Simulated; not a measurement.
**Tc of Cu-Os-Os-Cu stack of (100) layers from its phonons**

Wanted: λ, ω_log and Tc of Cu-Os-Os-Cu stack of (100) layers. The cell shown first is a relaxed one, from steps not shown here.

Calculated with an electronic-structure code; DFT PBE, scalar-relativistic, plane waves, PAW; PAW set soft_1.

## Step 1: The cell after earlier relaxation steps

The cell holds 4 atoms: 2 Cu and 2 Os. Its edges and angles: a = 2.714 Å, b = 2.714 Å, c = 35.295 Å, α = 90.0°, β = 90.0°, γ = 90.0°. Vacuum lies along c.

## Step 2: Coupling and resistivity: q 3×3×1, k 9×9×1, scattering 12×12×1

The run that gives the couplings also evaluates McMillan's and Allen and Dynes's formulas and, where asked, the Eliashberg equations, over a range of μ*.

File input.yaml:

```yaml
crystal:
  lattice:
    - [2.7142996172, 0.0, 0.0]
    - [0.0, 2.7142996172, 0.0]
    - [0.0, 0.0, 35.2952772987]
  atoms:
    - { symbol: Cu, position: [0.0, 0.0, 0.1603232084] }
    - { symbol: Os, position: [0.5, 0.5, 0.2121763963] }
    - { symbol: Os, position: [0.0, 0.0, 0.2623244798] }
    - { symbol: Cu, position: [0.5, 0.5, 0.3141776677] }
  periodic: [true, true, false]
kpoints:
  mp_grid: { grid: [9, 9, 1] }
hamiltonian:
  xc: pbe
  pseudopotentials: { kind: paw, paw: { folder: soft_1 } }
scf:
  occupations: { method: methfessel_paxton, width: 0.2 }
output:
  eigenvalues: true
phonons:
  method: dfpt
  qmesh: [3, 3, 1]
  temperatures: { t_max: 1000, t_step: 50 }
  qpath:
    path: [[0.0, 0.0, 0.0], [0.0, 0.5, 0.0], [0.5, 0.5, 0.0], [0.0, 0.0, 0.0]]
    npoints: 10
  electrical_resistivity:
    mesh: [12, 12, 1]
    temperatures: [20.0, 50.0, 77.0, 100.0, 150.0, 200.0, 300.0, 400.0, 600.0, 800.0]
  superconductivity: { mesh: [12, 12, 1] }
```

Started as:

```sh
$ dft run input.yaml --threads 4 --pin off --max-ram 12288MiB --backend cpu --events-out ev --progress --plain --runs-dir out
```

Numbers of over 12 decimals in the logs are rounded to 6 here.

What it wrote:

```text
Warning: crystal.symmetry: narrowed to the stabiliser of the run's FFT grids — unitary ops 16 → 8. A phonons.method: dfpt run fills in the rows of the dynamical matrix that it does not solve by its symmetry operations, which is exact only for operations that map its FFT grids onto themselves: filled in by any other, the frequencies could depend on the order in which like atoms are typed, or, by more than the grids' own error, on where the crystal sits among the grids' points. Excluded: 8 operations. The run can therefore solve more perturbations, solve them on more k-points, or both, and cost more. [rest of the remark cut]
Engine: dft, aarch64-unknown-linux-gnu
Pseudopotentials: kind: paw
Pseudopotential: Cu, paw, valence charge 19, recommended cutoff 420 eV (normal), soft_1/Cu.paw
Pseudopotential: Os, paw, valence charge 16, recommended cutoff 420 eV (normal), soft_1/Os.paw
Functional definition: PBE
  parameter kappa = 0.804
  parameter beta = 0.066725
  exchange = pbe_x(kappa = kappa, mu = beta*pi^2/3)
  correlation = pbe_c(beta = beta)
Crystal: 4 atoms, lattice volume = 260.035 Å³
Basis set: ecut = 420 eV, 5177 PW (Γ), exchange–correlation on 40×40×480 points (8 copies of the dense FFT grid, shifted against one another)
Bands: 42, of which v1, the nominal top of the filled ones, is band 35 counted from 1 (34 counted from 0)
Symmetry: 16 space group operations
k-points: 15 of 81 (irreducible under 8 space group operations)
Non-local potential: Cu, projectors of the file, l = 0: 3, l = 1: 2, l = 2: 3, l = 3: 1
Non-local potential: Os, projectors of the file, l = 0: 3, l = 1: 2, l = 2: 2, l = 3: 1
PAW form: soft (Blöchl's): semilocal exchange-correlation on the pseudo side does not see the compensation charge
PAW one-centre angular grid: Cu, 590 points (default); XC on 64 Gauss nodes
PAW one-centre angular grid: Os, 590 points (default); XC on 64 Gauss nodes
Initial density: superposition of atomic densities (neutral atoms: chi_scale 0, normalization atom)
Initial wavefunctions: pseudopotential atomic-orbital guess
Functional: x = pbe(κ = 0.804, μ = 0.219515), c = pbe(β = 0.066725)
SCF iter   1: F=—  HF=-36025.984423 eV  |F-HF|=—  |Δ(HF+E_count)|=         —  Δρ=1.89e-1  dr2=1.37e2  ethr=3.10e-3  ⟨swp⟩=16.6  Hψ=4641  notcnv=0
preconditioner: auto → LDOS  [metal: Δε(μ)=0.015 eV  Ē_g=5.877 eV  σ=0.200 eV  W_gap=0.06  n_scr=24 (ndim 8)  ℏωp=14.2 eV  f_vac=0.747  D(μ)=6.49/eV (n_scr^D=22)  β→1.0]
SCF iter   2: F=—  HF=-36022.366943 eV  |F-HF|=—  |Δ(HF+E_count)|=    3.62e0  S|Δr|=    0.00e0  Δρ=6.87e-2  dr2=1.45e1  ethr=3.10e-3  ⟨swp⟩=4.0  Hψ=1833  notcnv=0  defer=7
SCF iter   3: F=—  HF=-36021.098677 eV  |F-HF|=—  |Δ(HF+E_count)|=    1.27e0  S|Δr|=    0.00e0  Δρ=9.10e-2  dr2=1.78e1  ethr=3.10e-3  ⟨swp⟩=4.1  Hψ=1861  notcnv=0  defer=20
SCF iter   4: F=—  HF=-36019.730916 eV  |F-HF|=—  |Δ(HF+E_count)|=    1.37e0  S|Δr|=    0.00e0  Δρ=1.43e-2  dr2=1.23e0  ethr=3.10e-3  ⟨swp⟩=3.9  Hψ=1748  notcnv=0  defer=15
SCF iter   5: F=—  HF=-36019.858519 eV  |F-HF|=—  |Δ(HF+E_count)|=   1.28e-1  S|Δr|=    0.00e0  Δρ=5.65e-3  dr2=5.94e-2  ethr=1.76e-3  ⟨swp⟩=2.9  Hψ=941  notcnv=0  defer=20
SCF iter   6: F=—  HF=-36019.933576 eV  |F-HF|=—  |Δ(HF+E_count)|=   7.51e-2  S|Δr|=    0.00e0  Δρ=2.09e-3  dr2=8.67e-3  ethr=8.48e-5  ⟨swp⟩=3.8  Hψ=1585  notcnv=0  defer=22
SCF iter   7: F=—  HF=-36019.935089 eV  |F-HF|=—  |Δ(HF+E_count)|=   1.51e-3  S|Δr|=    0.00e0  Δρ=6.99e-4  dr2=3.17e-3  ethr=1.24e-5  ⟨swp⟩=3.7  Hψ=1384  notcnv=0  defer=22
SCF iter   8: F=—  HF=-36019.934714 eV  |F-HF|=—  |Δ(HF+E_count)|=   3.75e-4  S|Δr|=    0.00e0  Δρ=3.07e-4  dr2=6.36e-4  ethr=4.54e-6  ⟨swp⟩=2.7  Hψ=1018  notcnv=0  defer=22
SCF iter   9: F=—  HF=-36019.934692 eV  |F-HF|=—  |Δ(HF+E_count)|=   2.22e-5  S|Δr|=    0.00e0  Δρ=8.36e-5  dr2=1.62e-5  ethr=9.09e-7  ⟨swp⟩=2.3  Hψ=959  notcnv=0  defer=22
SCF iter  10: F=—  HF=-36019.934703 eV  |F-HF|=—  |Δ(HF+E_count)|=   1.16e-5  S|Δr|=    0.00e0  Δρ=2.30e-5  dr2=6.92e-6  ethr=2.31e-8  ⟨swp⟩=3.3  Hψ=1361  notcnv=0  defer=22
[...]
SCF 1 converged in 16 iterations: F = -36019.934808 eV  dr2 = 1.78e-12
  greatest PAW one-centre occupation: 1.000 electrons in one spin orbital (limit 2), on the Os atom at site 2 (counted from 0), in its partial waves of l = 0
phonons: the bands overlap, so this run is a metal and interpolates without the dipole-dipole term. If the crystal is really an insulator or semiconductor, its LO-TO splitting is missing
NSCF: frozen V_eff on 15 k-points
WARN: eigensolver did not converge (k=0): 1 band(s) unlocked after 2 eigensolves, warm-restarted (20 sweeps on the last) at ethr=2.97e-12 eV (storage-precision floor; scheduled 1.00e-12 eV) (lowest unlocked band 41, counted from 0; max residual 4.58e-4 eV among the unlocked bands, 4.58e-4 eV over every band; other slots of this pass that fall short are told together in one closing line; warning suppressed until the next SCF loop or pass starts)
WARN: eigensolver did not converge in 8 slots of this pass, the one above among them; of largest residual over every band (k=12): 1 band(s) unlocked (lowest unlocked band 41, counted from 0; max residual 1.81e-3 eV among the unlocked bands, 1.81e-3 eV over every band); of lowest unlocked band (k=0): band 41
NSCF: frozen V_eff on 25 k-points
DFPT response loops at q = (0, 0, 0) (fractional): preconditioner auto → none (partly filled bands, converged f_vac=0.749); β = 0.50; Broyden in place of MSR1
NSCF: frozen V_eff on 90 k-points
DFPT response loops at q = (0, 0.333333, 0) (fractional): mixed as the last ones told, above
NSCF: frozen V_eff on 162 k-points
DFPT response loops at q = (0.333333, 0.333333, 0) (fractional): mixed as the last ones told, above
k-points: 15 of 81
[...]
SCF iter   7: F=—  HF=-36019.935089 eV  |F-HF|=—  |Δ(HF+E_count)|=   1.51e-3  S|Δr|=    0.00e0  Δρ=6.99e-4  dr2=3.17e-3  ethr=1.24e-5  ⟨swp⟩=3.7  Hψ=1384  notcnv=0  defer=22
SCF iter   8: F=—  HF=-36019.934714 eV  |F-HF|=—  |Δ(HF+E_count)|=   3.75e-4  S|Δr|=    0.00e0  Δρ=3.07e-4  dr2=6.36e-4  ethr=4.54e-6  ⟨swp⟩=2.7  Hψ=1018  notcnv=0  defer=22
SCF iter   9: F=—  HF=-36019.934692 eV  |F-HF|=—  |Δ(HF+E_count)|=   2.22e-5  S|Δr|=    0.00e0  Δρ=8.36e-5  dr2=1.62e-5  ethr=9.09e-7  ⟨swp⟩=2.3  Hψ=959  notcnv=0  defer=22
SCF iter  10: F=—  HF=-36019.934703 eV  |F-HF|=—  |Δ(HF+E_count)|=   1.16e-5  S|Δr|=    0.00e0  Δρ=2.30e-5  dr2=6.92e-6  ethr=2.31e-8  ⟨swp⟩=3.3  Hψ=1361  notcnv=0  defer=22
SCF iter  11: F=—  HF=-36019.934699 eV  |F-HF|=—  |Δ(HF+E_count)|=   4.52e-6  S|Δr|=    0.00e0  Δρ=5.68e-6  dr2=6.94e-8  ethr=9.89e-9  ⟨swp⟩=3.1  Hψ=1197  notcnv=0  defer=22
[...]
--- Electrical resistivity: potentials and phonons of a 3×3×1 supercell ---
  scattering by harmonic phonons alone, with no dipole-dipole term; scattering by other electrons, impurities, surfaces and spin disorder is left out, and so is spin–orbit coupling
  the resistivity is that of a variational response, whose dependence on the energy is improved iteratively
  tensors lie in the sheet's plane, the Hall coefficient along its normal; that, the resistivity and the plasma energy are of the whole cell, vacuum included; the cell is 35.295 Å high
  at the Fermi level of each mesh (of a tensor half of its trace):
           mesh   spin    states/(eV spin)  plasma energy (eV)         λ      λ_tr    ħω_log (meV)
        12×12×1                     1.8384              3.5403    0.4464    0.4405          14.952
          6×6×1                     1.7734              4.0707    0.4223    0.4329          15.206
          3×3×1                    44.2102              3.1824   62.9855   11.6684          16.647
  resistivity on the deck's mesh, µΩ·cm:
     T (K)       trace/2  mesh converged            xx            yy            zz    lowest order   relaxation time
     20.00     5.8858e-2              no     5.8858e-2     5.8858e-2      0.0000e0       1.1711e-1         7.8048e-2
     50.00      1.9189e0              no      1.9189e0      1.9189e0      0.0000e0        2.6362e0          1.9128e0
     77.00      5.6323e0              no      5.6323e0      5.6323e0      0.0000e0        6.6759e0          5.5191e0
    100.00      9.1991e0              no      9.1991e0      9.1991e0      0.0000e0        1.0375e1          9.0124e0
    150.00      1.6791e1              no      1.6791e1      1.6791e1      0.0000e0        1.8274e1          1.6468e1
    200.00      2.3975e1              no      2.3975e1      2.3975e1      0.0000e0        2.5874e1          2.3518e1
    300.00      3.7709e1              no      3.7709e1      3.7709e1      0.0000e0        4.0627e1          3.6978e1
    400.00      5.1081e1              no      5.1081e1      5.1081e1      0.0000e0        5.5191e1          5.0061e1
    600.00      7.7178e1              no      7.7178e1      7.7178e1      0.0000e0        8.4289e1          7.5509e1
    800.00      1.0252e2              no      1.0252e2      1.0252e2      0.0000e0        1.1358e2          1.0009e2
  sheet resistance at 20 K: 0.1668 Ω
  mean free path at 20 K (of a tensor half of its trace): 4945 nm by what each carries, 3444 by the Fermi surface alone
  sheet resistance at 50 K: 5.437 Ω
  mean free path at 50 K (of a tensor half of its trace): 145 nm by what each carries, 106 by the Fermi surface alone
  sheet resistance at 77 K: 15.96 Ω
  mean free path at 77 K (of a tensor half of its trace): 46.2 nm by what each carries, 36.0 by the Fermi surface alone
  sheet resistance at 100 K: 26.06 Ω
  mean free path at 100 K (of a tensor half of its trace): 27.4 nm by what each carries, 22.0 by the Fermi surface alone
  sheet resistance at 150 K: 47.57 Ω
  mean free path at 150 K (of a tensor half of its trace): 14.6 nm by what each carries, 12.1 by the Fermi surface alone
  sheet resistance at 200 K: 67.93 Ω
  mean free path at 200 K (of a tensor half of its trace): 10.2 nm by what each carries, 8.45 by the Fermi surface alone
  sheet resistance at 300 K: 106.8 Ω
  mean free path at 300 K (of a tensor half of its trace): 6.52 nm by what each carries, 5.38 by the Fermi surface alone
  sheet resistance at 400 K: 144.7 Ω
  mean free path at 400 K (of a tensor half of its trace): 4.87 nm by what each carries, 3.97 by the Fermi surface alone
  Hall coefficient in a weak field at 400 K (along the normal): 2.159e-10 m³/C (as a tensor it moves by 19.0 % between the two finest meshes); by each state's relaxation time: 2.011e-10 m³/C; by a constant relaxation time: 1.598e-10 m³/C
  sheet resistance at 600 K: 218.7 Ω
  mean free path at 600 K (of a tensor half of its trace): 3.33 nm by what each carries, 2.63 by the Fermi surface alone
  Hall coefficient in a weak field at 600 K (along the normal): 3.264e-10 m³/C (as a tensor it moves by 0.8 % between the two finest meshes); by each state's relaxation time: 3.005e-10 m³/C; by a constant relaxation time: 2.110e-10 m³/C
  sheet resistance at 800 K: 290.5 Ω
  mean free path at 800 K (of a tensor half of its trace): 2.60 nm by what each carries, 1.98 by the Fermi surface alone
  Hall coefficient in a weak field at 800 K (along the normal): 4.408e-10 m³/C (as a tensor it moves by 4.4 % between the two finest meshes); by each state's relaxation time: 4.039e-10 m³/C; by a constant relaxation time: 2.611e-10 m³/C
  the resistivity times a path that all electrons share, by the Fermi surface of the deck's mesh alone (half of the trace): 2.027e-15 Ω·m²
  not converged in the mesh (λ; λ_tr; the resistivity at 20 K by 36.10 %; the resistivity at 50 K by 22.03 %; the resistivity at 77 K by 22.88 %; the resistivity at 100 K by 23.37 %; the resistivity at 150 K by 23.74 %; the resistivity at 200 K by 23.72 %; the resistivity at 300 K by 23.28 %; the resistivity at 400 K by 22.53 %; the resistivity at 600 K by 20.60 %; the resistivity at 800 K by 18.78 %): between neighb [...]
  vibrations of 9 cells: unjudged by the run; compare a larger repeat
  the changes of the potential over all sites missed a rigid shift's by 0.34 % (the site terms' by 0.01 %)
--- Superconductivity: potentials and phonons of a 3×3×1 supercell ---
           mesh         λ    ħω_log (meV)  μ* declared at (meV)
        12×12×1    0.4464          14.952               16.925
          6×6×1    0.4223          15.206               16.905
          3×3×1   62.9855          16.647               16.805
  λ by the species' shares of the modes' patterns: Cu 0.1887, Os 0.2577
  with the Fermi level up to 27.5 meV (the hardest mode) off, states and modes as they are: density of states 1.7702 to 1.8567 /eV of one spin and cell, λ 0.4235 to 0.4702
  transition temperature on the deck's mesh (K), isotropic and anisotropic, restricted to the Fermi surface (FSR) and over the full bandwidth (FBW), and the last with the density of states resolved in a narrower window:
        μ*   McMillan   Allen–Dynes      iso. FSR      iso. FBW    aniso. FSR    aniso. FBW  narrow window
      0.08      1.830         1.866         1.723         1.721         3.592         3.658          3.657
      0.10      1.290         1.313         1.177         1.176         3.018         3.080          3.080
      0.12      0.855         0.869         0.758         0.755         2.540         2.597          2.598
      0.13      0.677         0.688         0.591         0.589         2.333         2.388          2.389
      0.14      0.524         0.532         0.452         0.449         2.147         2.199          2.200
      0.16      0.290         0.294         0.245         0.242         1.828         1.875          1.876
      0.20      0.055         0.056    none_found    none_found         1.366         1.403          1.406
  none_found: no transition down to 0.1 K
  isotope coefficients −∂ln Tc/∂ln M under μ* = 0.13, the force constants as they are, of the isotropic transitions restricted to the Fermi surface and over the full bandwidth: Cu 0.052 and 0.052, Os 0.230 and 0.230
  gaps at the Fermi level over the full bandwidth under μ* = 0.1, 0.770 K: 0.100 to 0.732 meV
  gaps at the Fermi level over the full bandwidth under μ* = 0.13, 0.597 K: 0.043 to 0.553 meV
  gaps at the Fermi level over the full bandwidth under μ* = 0.16, 0.469 K: 0.009 to 0.420 meV
  not converged in the mesh (λ, the transition temperature): between neighbouring meshes, the two finest first, λ moves by 5.40 % and 14815.07 % and the anisotropic transition temperature over the full bandwidth at μ* = 0.13 by 64.99 % and 25581.93 %; converged means that the two finest part by at most 2.00 % and 5.00 %
  vibrations of 9 cells: unjudged by the run; compare a larger repeat
  the changes of the potential over all sites missed a rigid shift's by 0.34 % (the site terms' by 0.01 %)
[key lines of the parts left out:]
SCF converged after 16 iterations
Free energy (F): -36019.934808 eV
Fermi energy:    -4.378172 eV
```

Run time: 11 min. Hardware: 4 threads of Arm Neoverse V1, shared host; peak memory 3.9 GiB.

The column dr2 measures how far the density is from self-consistency, as an energy; F and HF (Harris–Foulkes) agree once it is small.

This step gave:

```
metallic on mesh                                                               : yes
gap on the k-mesh                                                              : 0 eV
zero point energy                                                              : 0.1061 eV/cell
share of imaginary modes in the plain interpolation between solved wavevectors : 0
highest frequency, solved or plainly interpolated                              : 222.5 cm⁻¹
cell height                                                                    : 35.30 Å
sheet resistance 300K                                                          : 106.8 Ω/square, mean in the plane
resistivity at 300 K                                                           : 37.71 μΩ cm, mean of the axes, of the whole cell with its vacuum
coupling constant λ                                                            : 0.4464
density of states at the Fermi level                                           : 1.838 states/eV a spin and cell
log mean phonon energy ħω_log                                                  : 14.95 meV
transport coupling constant λ_tr                                               : 0.4405, 0.4405, 0 (xx, yy, zz)
Drude plasma energy                                                            : 3.54, 3.54, 0 eV (xx, yy, zz), of the whole cell with its vacuum
second-moment phonon energy ħω₂                                                : 16.93 meV
```

An empty cell: under 1 mK by a formula, or no transition down to the floor of the Eliashberg search. Transition temperatures:

```csv
μ*,McMillan Tc (K),Allen–Dynes Tc (K),isotropic Fermi-surface Tc (K),isotropic full bandwidth Tc (K),anisotropic Fermi-surface Tc (K),anisotropic full bandwidth Tc (K),anisotropic narrow window Tc (K)
0.08,1.83,1.87,1.72,1.72,3.59,3.66,3.66
0.1,1.29,1.31,1.18,1.18,3.02,3.08,3.08
0.12,0.855,0.869,0.758,0.755,2.54,2.6,2.6
0.13,0.677,0.688,0.591,0.589,2.33,2.39,2.39
0.14,0.524,0.532,0.452,0.449,2.15,2.2,2.2
0.16,0.29,0.294,0.245,0.242,1.83,1.87,1.88
0.2,0.0551,0.0557,-,-,1.37,1.4,1.41
```

[end of part 1 of 3]

[Logs are printed without paths, hosts, clocks, repeated set-up lines and the standing remarks that a program may print on its own settings, such as how far it seeks lower states.]

[Hosts, paths, dates, database ids (printed as entryN), source tags and the programs' standing remarks are cut or masked in the printed files.]
